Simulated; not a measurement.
# Simulated STM of Cr monolayer on Ru(0001), started ferromagnetic, part 2 of 4

What would an STM show on Cr monolayer on Ru(0001), started ferromagnetic at several biases?

Plane-wave DFT, PBE, built-in PAW (the session's first sound run).

So far, work function, upper face (eV): step 2 (relaxing the slab) 4.69.

## Step 3: Images and spectra

This step: plane-wave DFT, PBE, built-in PAW; Tersoff-Hamann images.

In the Tersoff-Hamann model the current follows the density of the states between the Fermi level and the bias, at the tip's place. That density is a faint tail, so the mesh is dense, empty bands are added and converged tightly, and narrow windows give the spectrum.

input.yaml reads:

```yaml
crystal:
  lattice:
    - [5.4, 0.0, 0.0]
    - [1.35, 2.3382685902, 0.0]
    - [0.0, 0.0, 25.4920843836]
  atoms:
    - { symbol: Ru, position: [0.0, 0.0, 0.3334368376] }
    - { symbol: Ru, position: [0.5, 0.0, 0.3334368376] }
    - { symbol: Ru, position: [0.33333333, 0.66666667, 0.4173217003] }
    - { symbol: Ru, position: [0.83333333, 0.66666667, 0.4173217003] }
    - { symbol: Ru, position: [-5.7e-09, 5.7e-09, 0.500725299] }
    - { symbol: Ru, position: [0.4999999943, 5.7e-09, 0.500725299] }
    - { symbol: Ru, position: [0.33333333, 0.66666667, 0.5888069229] }
    - { symbol: Ru, position: [0.83333333, 0.66666667, 0.5888069229] }
    - { symbol: Cr, position: [-4.9e-09, 4.9e-09, 0.6657574141], spin: 3.0 }
    - { symbol: Cr, position: [0.4999999951, 4.9e-09, 0.6657574141], spin: 3.0 }
magnetization:
  spin_polarized: true
kpoints:
  mp_grid: { grid: [12, 24, 1] }
hamiltonian:
  xc: pbe
scf:
  occupations: { method: fermi_dirac, width: 0.05 }
  convergence: { dr2_threshold: 1.0e-09 }
  n_extra_bands: 22
efield:
  axis: 3
  dipole_correction: true
  ramp_position: 0.97
  ramp_width: 0.06
output:
  band_densities:
    - { e_range: [-0.2, 0] }
    - { e_range: [-0.7, 0] }
    - { e_range: [-1.5, 0] }
    - { e_range: [0, 0.2] }
    - { e_range: [0, 0.7] }
    - { e_range: [0, 1.5] }
    - { e_range: [-2.0, -1.8] }
    - { e_range: [-1.8, -1.6] }
    - { e_range: [-1.6, -1.4] }
    - { e_range: [-1.4, -1.2] }
    - { e_range: [-1.2, -1.0] }
    - { e_range: [-1.0, -0.8] }
    - { e_range: [-0.8, -0.6] }
    - { e_range: [-0.6, -0.4] }
    - { e_range: [-0.4, -0.2] }
    - { e_range: [0.2, 0.4] }
    - { e_range: [0.4, 0.6] }
    - { e_range: [0.6, 0.8] }
    - { e_range: [0.8, 1.0] }
    - { e_range: [1.0, 1.2] }
    - { e_range: [1.2, 1.4] }
    - { e_range: [1.4, 1.6] }
    - { e_range: [1.6, 1.8] }
    - { e_range: [1.8, 2.0] }
  band_residual_tolerance: 0.0001
  dos: { projected: true, e_range: [-5, 4] }
  write_potential: true
  write_density: true
  volumetric_format: npy
```

Launch:

```
$ dft run input.yaml --threads 4 --pin off --max-ram 6144MiB --backend cpu --events-out ev --progress --plain --runs-dir out
```

Numbers of over 12 decimals in the logs are rounded to 6 here.

Output:

```text
[...]
Crystal: 10 atoms, lattice volume = 321.880 Å³
Basis set: ecut = 420 eV, 6291 PW (Γ)
Bands: 100, of which v1, the nominal top of the filled ones, is band 78 counted from 1 (77 counted from 0)
Symmetry: 4 space group operations
k-points: 85 of 288 (time reversal used)
[...]
Starting moments: Σ|m| = 6 μB on 2 of 10 sites
[...]
SCF iter   1: F=—  HF=-53790.073535 eV  |F-HF|=—  |Δ(HF+E_count)|=         —  Δρ=8.34e-2 (↑8.34e-2 ↓4.66e-2)  dr2=5.21e1  dr2_m=7.47e0  M=1.272 μB ∫|m|=1.818 μB  β_m=0.38  ethr=3.10e-3  p=-0.000 e·Å  D=-7.69e-7 V/Å  ΔV_dip=0.00 eV  dr2_dipole=5.91e0  V_vac-E_F(+/−)=6.05/6.05 eV  ⟨swp⟩=8.0  Hψ=70183  notcnv=0  defer=195
[...]
SCF iter  19: F=-53780.039512 eV  HF=-53780.039512 eV  |F-HF|=5.38e-10  |Δ(HF+E_count)|=  4.00e-10  Δρ=1.77e-7 (↑1.77e-7 ↓1.74e-7)  dr2=5.29e-10  dr2_m=4.85e-11  M=0.000 μB ∫|m|=0.000 μB  ethr=1.00e-12  p=0.026 e·Å  D=1.45e-2 V/Å  ΔV_dip=-0.37 eV  dr2_dipole=1.28e-10  V_vac-E_F(+/−)=4.71/5.08 eV  ⟨swp⟩=14.0  Hψ=67959  notcnv=0
SCF 1 converged in 19 iterations: F = -53780.039512 eV  dr2 = 5.29e-10
[...]
Symmetry: 2 space group operations
[...]
SCF iter   1: F=—  HF=-53780.039512 eV  |F-HF|=—  |Δ(HF+E_count)|=         —  Δρ=1.78e-7 (↑1.78e-7 ↓1.75e-7)  dr2=5.30e-10  dr2_m=4.85e-11  M=0.000 μB ∫|m|=0.000 μB  ethr=1.00e-12  p=0.026 e·Å  D=1.45e-2 V/Å  ΔV_dip=-0.37 eV  dr2_dipole=1.28e-10  V_vac-E_F(+/−)=4.71/5.08 eV  ⟨swp⟩=1.2  Hψ=67300  notcnv=0
efield: sawtooth ramp at fractional position 0.9700 (kept from the solve that this one continues, or follows in the run), width 0.0600; the density the first Hamiltonian is built on has a dipole p = 0.026 e·Å; the dipole correction subtracts the counter field D = 1.45e-2 V/Å, which shifts the + side's vacuum level by -0.37 eV against the − side's; the planar-averaged density in the ramp window peaks in size at 7.2e-6 e/Å³
[...]
SCF iter   2: F=—  HF=-53780.039512 eV  |F-HF|=—  |Δ(HF+E_count)|=   1.13e-7  Δρ=8.24e-6 (↑8.24e-6 ↓8.21e-6)  dr2=1.61e-5  dr2_m=1.99e-11  M=0.000 μB ∫|m|=0.000 μB  β_m=0.30  ethr=1.00e-12  p=0.026 e·Å  D=1.45e-2 V/Å  ΔV_dip=-0.37 eV  dr2_dipole=8.92e-6  V_vac-E_F(+/−)=4.71/5.08 eV  ⟨swp⟩=5.0  Hψ=41553  notcnv=0
[...]
SCF iter   5: F=-53780.039512 eV  HF=-53780.039512 eV  |F-HF|=8.00e-9  |Δ(HF+E_count)|=   5.57e-9  Δρ=1.95e-7 (↑1.88e-7 ↓1.95e-7)  dr2=4.98e-10  dr2_m=9.10e-12  M=0.000 μB ∫|m|=0.000 μB  ethr=1.00e-12  p=0.026 e·Å  D=1.45e-2 V/Å  ΔV_dip=-0.37 eV  dr2_dipole=1.51e-12  V_vac-E_F(+/−)=4.71/5.08 eV  ⟨swp⟩=1.8  Hψ=47571  notcnv=0
SCF 2 converged in 5 iterations: F = -53780.039512 eV  dr2 = 4.98e-10
[...]
WARN: the run takes no state from an SCF along what the orbitals of the run's state read of its open shells (or to have them read: on a GPU, or by another smearing), with 2 of the crystal's symmetry operations given up: the memory left no room for the minimisation of its SCF, so that no field was tried
Starting moments: Σ|m| = 34 μB on 10 of 10 sites
SCF iter   1: F=—  HF=-53775.567165 eV  |F-HF|=—  |Δ(HF+E_count)|=         —  Δρ=1.54e-1 (↑1.54e-1 ↓8.61e-2)  dr2=8.85e1  dr2_m=3.94e1  M=12.820 μB ∫|m|=12.864 μB  β_m=0.30  ethr=3.10e-3  p=-0.000 e·Å  D=-7.69e-7 V/Å  ΔV_dip=0.00 eV  dr2_dipole=1.23e1  V_vac-E_F(+/−)=5.89/5.89 eV  ⟨swp⟩=7.6  Hψ=79436  notcnv=0
[...]
SCF iter   8: F=—  HF=-53779.058103 eV  |F-HF|=—  |Δ(HF+E_count)|=   2.52e-1  Δρ=2.07e-2 (↑2.07e-2 ↓1.96e-2)  dr2=2.06e-1  dr2_m=1.19e0  M=6.566 μB ∫|m|=7.084 μB  β_m=0.77  ethr=8.34e-5  p=0.058 e·Å  D=3.24e-2 V/Å  ΔV_dip=-0.83 eV  dr2_dipole=1.12e-1  V_vac-E_F(+/−)=4.28/5.10 eV  ⟨swp⟩=2.3  Hψ=26949  notcnv=0  defer=366
[...]
spin-set hold released at iteration 8 (site moments contracting): the magnetisation degrees of freedom join the quasi-Newton model from the next iteration; the mixer history was flushed
SCF iter   9: F=—  HF=-53779.357289 eV  |F-HF|=—  |Δ(HF+E_count)|=   2.99e-1  Δρ=9.75e-3 (↑9.75e-3 ↓9.15e-3)  dr2=4.34e-1  dr2_m=2.56e-1  M=5.555 μB ∫|m|=6.364 μB  β_m=0.46  ethr=8.34e-5  p=0.055 e·Å  D=3.11e-2 V/Å  ΔV_dip=-0.79 eV  dr2_dipole=2.22e-1  V_vac-E_F(+/−)=4.30/5.09 eV  ⟨swp⟩=2.1  Hψ=22889  notcnv=0  defer=365
[...]
SCF iter  37: F=-53780.039512 eV  HF=-53780.039512 eV  |F-HF|=3.06e-10  |Δ(HF+E_count)|=  7.28e-12  Δρ=1.71e-7 (↑1.71e-7 ↓1.68e-7)  dr2=1.62e-10  dr2_m=6.86e-11  M=-0.000 μB ∫|m|=0.000 μB  ethr=1.00e-12  p=0.026 e·Å  D=1.45e-2 V/Å  ΔV_dip=-0.37 eV  dr2_dipole=1.13e-12  V_vac-E_F(+/−)=4.71/5.08 eV  ⟨swp⟩=1.1  Hψ=41492  notcnv=0
SCF 3 converged in 37 iterations: F = -53780.039512 eV  dr2 = 1.62e-10
solved again in the potential of the output density, not every published eigenvalue holds within its bar: in spin ↑, 571 eigenvalues moved, the lowest at band 5; the one that moved furthest (k=68, band 9), published at -64.791 eV, moved by 0.00020 eV, against a bar of 0.00014 eV; in spin ↓, 600 eigenvalues moved, the lowest at band 5; the one that moved furthest (k=68, band 9), published at -64.791 eV, moved by 0.000 [...]
[...]
NSCF: frozen V_eff on 71 k-points
[...]
SCF converged after 19 iterations
Magnetization: 0.0001 μB (78.0000 up, 78.0000 down)
Absolute magnetization: 0.0001 μB (∫|ρ↑−ρ↓|, with the PAW one-centre terms)
[...]
Per-site moments (μB) at R_I (Å): [(4.902476133840622e-6, 1.091587), (4.902476133840625e-6, 1.091587), (7.283690000231085e-7, 1.087502), (7.283690000231085e-7, 1.087502), (-2.7794154527368604e-6, 1.087502), (-2.7794154527368604e-6, 1.087502), (-6.536404530436609e-7, 1.033556), (-6.536404530436609e-7, 1.033556), (1.7561687367904728e-5, 1.033556), (1.7561687367904728e-5, 1.033556)]
Free energy (F): -53780.039512 eV
[...]
Internal energy: -53779.955812 eV  (E = F + TS)
E sigma→0 (E₀):  -53779.997662 eV
Entropy (-TS):   -0.083700 eV (-8.370 meV/atom)
Fermi energy:    6.509937 eV
Dipole field:    D = 0.014500 V/Å  (p = 0.025792 e·Å, saw-weighted, corrected)
Work function:   Φ+ = 4.7090 eV   Φ− = 5.0786 eV
[...]
--- Band table (eV; the first three rows and the last of 170) ---
  k-point 0 ↑: bands = [... 74 lower, 6.0565, 6.0592, 6.2868, 6.8650, 6.8650, 6.8841, 7.2779, 7.3829, ... 18 higher]
  k-point 1 ↑: bands = [... 74 lower, 6.0493, 6.0784, 6.2702, 6.6349, 6.8624, 6.9102, 7.1735, 7.1963, ... 18 higher]
  k-point 2 ↑: bands = [... 74 lower, 6.0242, 6.1181, 6.1839, 6.3351, 6.7337, 6.8493, 6.8614, 6.9467, ... 18 higher]
  k-point 84 ↓: bands = [... 74 lower, 6.0889, 6.0889, 6.5963, 6.5963, 6.7518, 6.7518, 7.4371, 7.4371, ... 18 higher]
--- Band densities, each state counted as filled ---
  window                                       electrons  max residual (eV)  cut levels
  e_range: [-0.2, 0]                 1.020833 + 1.020833             3.0e-6           0
  e_range: [-0.7, 0]                 5.534722 + 5.534722             3.0e-6           0
  e_range: [-1.5, 0]               10.361111 + 10.361111             3.0e-6           0
  e_range: [0, 0.2]                  0.687500 + 0.687500             6.1e-6           0
  e_range: [0, 0.7]                  4.211806 + 4.211806             4.5e-5           0
  e_range: [0, 1.5]                10.319444 + 10.319444             4.7e-5           0
  e_range: [-2, -1.8]                1.590278 + 1.590278             1.5e-6           0
  e_range: [-1.8, -1.6]              1.798611 + 1.798611             2.1e-6           0
  e_range: [-1.6, -1.4]              0.961806 + 0.961806             1.6e-6           0
  e_range: [-1.4, -1.2]              1.069444 + 1.069444             1.4e-6           0
  e_range: [-1.2, -1]                1.420139 + 1.420139             1.8e-6           0
  e_range: [-1, -0.8]                1.395833 + 1.395833             1.9e-6           0
  e_range: [-0.8, -0.6]              1.375000 + 1.375000             2.3e-6           0
  e_range: [-0.6, -0.4]              1.920139 + 1.920139             2.6e-6           0
  e_range: [-0.4, -0.2]              1.760417 + 1.760417             2.8e-6           0
  e_range: [0.2, 0.4]                1.642361 + 1.642361             1.4e-5           0
  e_range: [0.4, 0.6]                1.131944 + 1.131944             4.0e-5           0
  e_range: [0.6, 0.8]                1.343750 + 1.343750             4.7e-5           0
  e_range: [0.8, 1]                  1.371528 + 1.371528             4.2e-5           0
  e_range: [1, 1.2]                  1.368056 + 1.368056             3.6e-5           0
  e_range: [1.2, 1.4]                1.819444 + 1.819444             4.7e-5           0
  e_range: [1.4, 1.6]                1.913194 + 1.913194             4.5e-5           0
  e_range: [1.6, 1.8]                1.555556 + 1.555556             3.4e-5           0
  e_range: [1.8, 2]                  1.385417 + 1.385417             3.0e-5           0
```

The job ended after 16 min (4 threads of Arm Neoverse V2, shared host; peak memory 5 GiB).

Numbers from this step:

```yaml
energy_at_zero_smearing: -53779.9977 eV
work_function_upper_face: 4.709 eV
work_function_lower_face: 5.079 eV
dipole_along_the_normal: 0.02579 e·Å
decay_constant_at_minus_0p2_v: 1.108 Å⁻¹
decay_constant_at_minus_0p7_v: 1.141 Å⁻¹
decay_constant_at_minus_1p5_v: 1.160 Å⁻¹
decay_constant_at_plus_0p2_v: 1.082 Å⁻¹
decay_constant_at_plus_0p7_v: 1.054 Å⁻¹
decay_constant_at_plus_1p5_v: 1.082 Å⁻¹
step_between_the_vacuum_levels: -0.3696 eV
```

Tip height over the top atom over a1 and a2. Constant current at the density 1.516e-03 e/Å^3, sample bias +1.5 V.

Ten even steps from '0' (2.970 Å) to '9' (3.036 Å):
```
99853224689985322468
99853113589985311358
88853112478885311247
78753101357875310135
67753100246775310024
56653100135665310013
45543100024554310002
34443100013444310001
23333210012333321001
23333211112333321111
22332222222233222222
33222333333322233333
43322334444332233444
54322345555432234555
65332346676533234667
76432346787643234678
87532346888753234688
98643346899864334689
98743236899874323689
99753235799975323579
```
Columns: a1 from 0 to 0.95; rows upwards: a2 from 0 to 0.95.

Tip height over the top atom over a1 and a2. Constant current at the density 1.516e-03 e/Å^3, sample bias +1.5 V, tip polarisation 0.4 along the up spin.

Values in Å, 12 rows by 16 columns, each cell a mean:
```
3.034 3.029 3.014 2.995 2.984 2.990 3.007 3.024 3.034 3.029 3.014 2.995 2.984 2.990 3.007 3.024
3.027 3.026 3.015 2.996 2.980 2.981 2.995 3.014 3.027 3.026 3.015 2.996 2.980 2.981 2.995 3.014
3.017 3.020 3.012 2.996 2.979 2.974 2.984 3.001 3.017 3.020 3.012 2.996 2.979 2.974 2.984 3.001
3.004 3.010 3.006 2.995 2.979 2.971 2.975 2.988 3.004 3.010 3.006 2.995 2.979 2.971 2.975 2.988
2.994 3.000 3.000 2.993 2.981 2.973 2.974 2.981 2.994 3.000 3.000 2.993 2.981 2.973 2.974 2.981
2.988 2.992 2.993 2.991 2.984 2.979 2.978 2.981 2.988 2.992 2.993 2.991 2.984 2.979 2.978 2.981
2.990 2.989 2.989 2.989 2.989 2.989 2.989 2.989 2.990 2.989 2.989 2.989 2.989 2.989 2.989 2.989
2.997 2.992 2.989 2.988 2.992 2.997 3.000 3.001 2.997 2.992 2.989 2.988 2.992 2.997 3.000 3.001
3.008 2.999 2.991 2.988 2.994 3.003 3.011 3.014 3.008 2.999 2.991 2.988 2.994 3.003 3.011 3.014
3.022 3.010 2.998 2.990 2.994 3.006 3.018 3.025 3.022 3.010 2.998 2.990 2.994 3.006 3.018 3.025
3.030 3.020 3.004 2.992 2.992 3.004 3.019 3.030 3.030 3.020 3.004 2.992 2.992 3.004 3.019 3.030
3.035 3.026 3.010 2.994 2.988 2.999 3.016 3.030 3.035 3.026 3.010 2.994 2.988 2.999 3.016 3.030
```
Columns: a1 from 0 to 0.95; rows upwards: a2 from 0 to 0.95.

Tip height over the top atom over a1 and a2. Constant current at the density 9.911e-04 e/Å^3, sample bias -0.7 V, tip polarisation 0.4 along the up spin.

Ten even steps from '_' (2.971 Å) to '@' (3.023 Å):
```
____::==**####++--..____::==**####++--..
____::==**%%%%**==::____::==**%%%%**==::
....::==**%%%%##++--....::==**%%%%##++--
::..::==**%%@@%%**==::..::==**%%@@%%**==
--::--==**%%@@@@%%++--::--==**%%@@@@%%++
==----==**%%@@@@%%**==----==**%%@@@@%%**
++====++**%%@@@@@@##++====++**%%@@@@@@##
**++==++**%%@@@@@@%%**++==++**%%@@@@@@%%
##++++++**##%%@@@@%%##++++++**##%%@@@@%%
##**++++**##%%%%%%%%##**++++**##%%%%%%%%
##**++++****####%%####**++++****####%%##
****++++++**************++++++**********
++++++++++++++++++++++++++++++++++++++++
==++++++++++++========++++++++++++======
--==++++++++====------==++++++++====----
::--==++++++==--::::::--==++++++==--::::
..::==++**++==--::....::==++**++==--::..
__..--++****++--..____..--++****++--..__
__..--++****++==::____..--++****++==::__
____::==**##**==::______::==**##**==::__
```
Columns: a1 from 0 to 0.95; rows upwards: a2 from 0 to 0.95.

Tip height over the top atom over a1 and a2. Constant current at the density 1.152e-03 e/Å^3, sample bias -1.5 V.

Values in Å, 12 rows by 16 columns, each cell a mean:
```
2.964 2.970 2.986 3.004 3.013 3.009 2.994 2.975 2.964 2.970 2.986 3.004 3.013 3.009 2.994 2.975
2.972 2.973 2.986 3.003 3.015 3.015 3.004 2.987 2.972 2.973 2.986 3.003 3.015 3.015 3.004 2.987
2.984 2.980 2.989 3.003 3.017 3.019 3.013 2.999 2.984 2.980 2.989 3.003 3.017 3.019 3.013 2.999
2.997 2.991 2.994 3.004 3.017 3.022 3.019 3.010 2.997 2.991 2.994 3.004 3.017 3.022 3.019 3.010
3.005 3.000 3.000 3.006 3.015 3.020 3.020 3.015 3.005 3.000 3.000 3.006 3.015 3.020 3.020 3.015
3.011 3.007 3.006 3.008 3.013 3.016 3.017 3.015 3.011 3.007 3.006 3.008 3.013 3.016 3.017 3.015
3.009 3.010 3.009 3.009 3.010 3.009 3.009 3.009 3.009 3.010 3.009 3.009 3.010 3.009 3.009 3.009
3.003 3.007 3.010 3.010 3.007 3.003 3.000 2.999 3.003 3.007 3.010 3.010 3.007 3.003 3.000 2.999
2.993 3.001 3.008 3.010 3.006 2.998 2.990 2.987 2.993 3.001 3.008 3.010 3.006 2.998 2.990 2.987
2.979 2.991 3.002 3.009 3.006 2.995 2.983 2.975 2.979 2.991 3.002 3.009 3.006 2.995 2.983 2.975
2.968 2.981 2.996 3.007 3.007 2.997 2.981 2.968 2.968 2.981 2.996 3.007 3.007 2.997 2.981 2.968
2.962 2.973 2.991 3.005 3.010 3.001 2.985 2.968 2.962 2.973 2.991 3.005 3.010 3.001 2.985 2.968
```
Columns: a1 from 0 to 0.95; rows upwards: a2 from 0 to 0.95.

Density over a1 and a2. Constant height 4.5 Å over the top atom, sample bias -0.2 V.

Values in units of 1e-5 e/Å³, 12 rows by 16 columns, each cell a mean:
```
1.6 1.6 1.6 1.6 1.6 1.6 1.6 1.6 1.6 1.6 1.6 1.6 1.6 1.6 1.6 1.6
1.6 1.6 1.6 1.6 1.6 1.6 1.6 1.6 1.6 1.6 1.6 1.6 1.6 1.6 1.6 1.6
1.6 1.6 1.6 1.6 1.6 1.6 1.6 1.6 1.6 1.6 1.6 1.6 1.6 1.6 1.6 1.6
1.6 1.6 1.6 1.6 1.6 1.6 1.6 1.6 1.6 1.6 1.6 1.6 1.6 1.6 1.6 1.6
1.6 1.6 1.6 1.6 1.6 1.6 1.6 1.6 1.6 1.6 1.6 1.6 1.6 1.6 1.6 1.6
1.6 1.6 1.6 1.6 1.6 1.6 1.6 1.6 1.6 1.6 1.6 1.6 1.6 1.6 1.6 1.6
1.6 1.6 1.6 1.6 1.6 1.6 1.6 1.6 1.6 1.6 1.6 1.6 1.6 1.6 1.6 1.6
1.6 1.6 1.6 1.6 1.6 1.6 1.6 1.6 1.6 1.6 1.6 1.6 1.6 1.6 1.6 1.6
1.6 1.6 1.6 1.6 1.6 1.6 1.6 1.6 1.6 1.6 1.6 1.6 1.6 1.6 1.6 1.6
1.6 1.6 1.6 1.6 1.6 1.6 1.6 1.6 1.6 1.6 1.6 1.6 1.6 1.6 1.6 1.6
1.6 1.6 1.6 1.6 1.6 1.6 1.6 1.6 1.6 1.6 1.6 1.6 1.6 1.6 1.6 1.6
1.6 1.6 1.6 1.6 1.6 1.6 1.6 1.6 1.6 1.6 1.6 1.6 1.6 1.6 1.6 1.6
```
Columns: a1 from 0 to 0.95; rows upwards: a2 from 0 to 0.95.

Local density of states 4 A over the top atom against energy, zero at the Fermi level; values in e/(Å³ eV):

| energy (eV) | mean over the cell | over the first top atom | over the second top atom | over Cr (atom 9) | over Ru (atom 7) |
| --- | --- | --- | --- | --- | --- |
| -1.90 | 5.1e-6 | 4.9e-6 | 4.9e-6 | 4.9e-6 | 5.2e-6 |
| -1.70 | 7.3e-6 | 7.0e-6 | 7.0e-6 | 7.0e-6 | 7.5e-6 |
| -1.50 | 4.5e-6 | 4.4e-6 | 4.4e-6 | 4.4e-6 | 4.6e-6 |
| -1.30 | 7.7e-6 | 7.5e-6 | 7.5e-6 | 7.5e-6 | 7.9e-6 |
| -1.10 | 1.5e-5 | 1.4e-5 | 1.4e-5 | 1.4e-5 | 1.5e-5 |
| -0.90 | 2.5e-5 | 2.3e-5 | 2.3e-5 | 2.3e-5 | 2.6e-5 |
| -0.70 | 1.9e-5 | 1.6e-5 | 1.6e-5 | 1.6e-5 | 2.0e-5 |
| -0.50 | 9.6e-5 | 9.3e-5 | 9.3e-5 | 9.3e-5 | 9.8e-5 |
| -0.30 | 1.8e-4 | 1.7e-4 | 1.7e-4 | 1.7e-4 | 1.8e-4 |
| -0.10 | 2.4e-4 | 2.4e-4 | 2.4e-4 | 2.4e-4 | 2.4e-4 |
| 0.10 | 1.6e-4 | 1.6e-4 | 1.6e-4 | 1.6e-4 | 1.6e-4 |
| 0.30 | 1.1e-4 | 1.1e-4 | 1.1e-4 | 1.1e-4 | 1.1e-4 |
| 0.50 | 1.0e-4 | 1.0e-4 | 1.0e-4 | 1.0e-4 | 1.0e-4 |
| 0.70 | 1.9e-4 | 1.9e-4 | 1.9e-4 | 1.9e-4 | 1.9e-4 |
| 0.90 | 1.2e-4 | 1.3e-4 | 1.3e-4 | 1.3e-4 | 1.2e-4 |
| 1.10 | 9.7e-5 | 1.0e-4 | 1.0e-4 | 1.0e-4 | 9.4e-5 |
| 1.30 | 8.0e-5 | 8.8e-5 | 8.8e-5 | 8.8e-5 | 7.5e-5 |
| 1.50 | 8.8e-5 | 9.8e-5 | 9.8e-5 | 9.8e-5 | 8.3e-5 |
| 1.70 | 5.4e-5 | 6.1e-5 | 6.1e-5 | 6.1e-5 | 5.1e-5 |
| 1.90 | 1.3e-4 | 1.4e-4 | 1.4e-4 | 1.4e-4 | 1.3e-4 |

[end of part 2 of 4]

[Logs are printed without paths, hosts, clocks, repeated set-up lines and the standing remarks that a program may print on its own settings, such as how far it seeks lower states.]

[Hosts, paths, dates, database ids (printed as entryN), source tags and the programs' standing remarks are cut or masked in the printed files.]
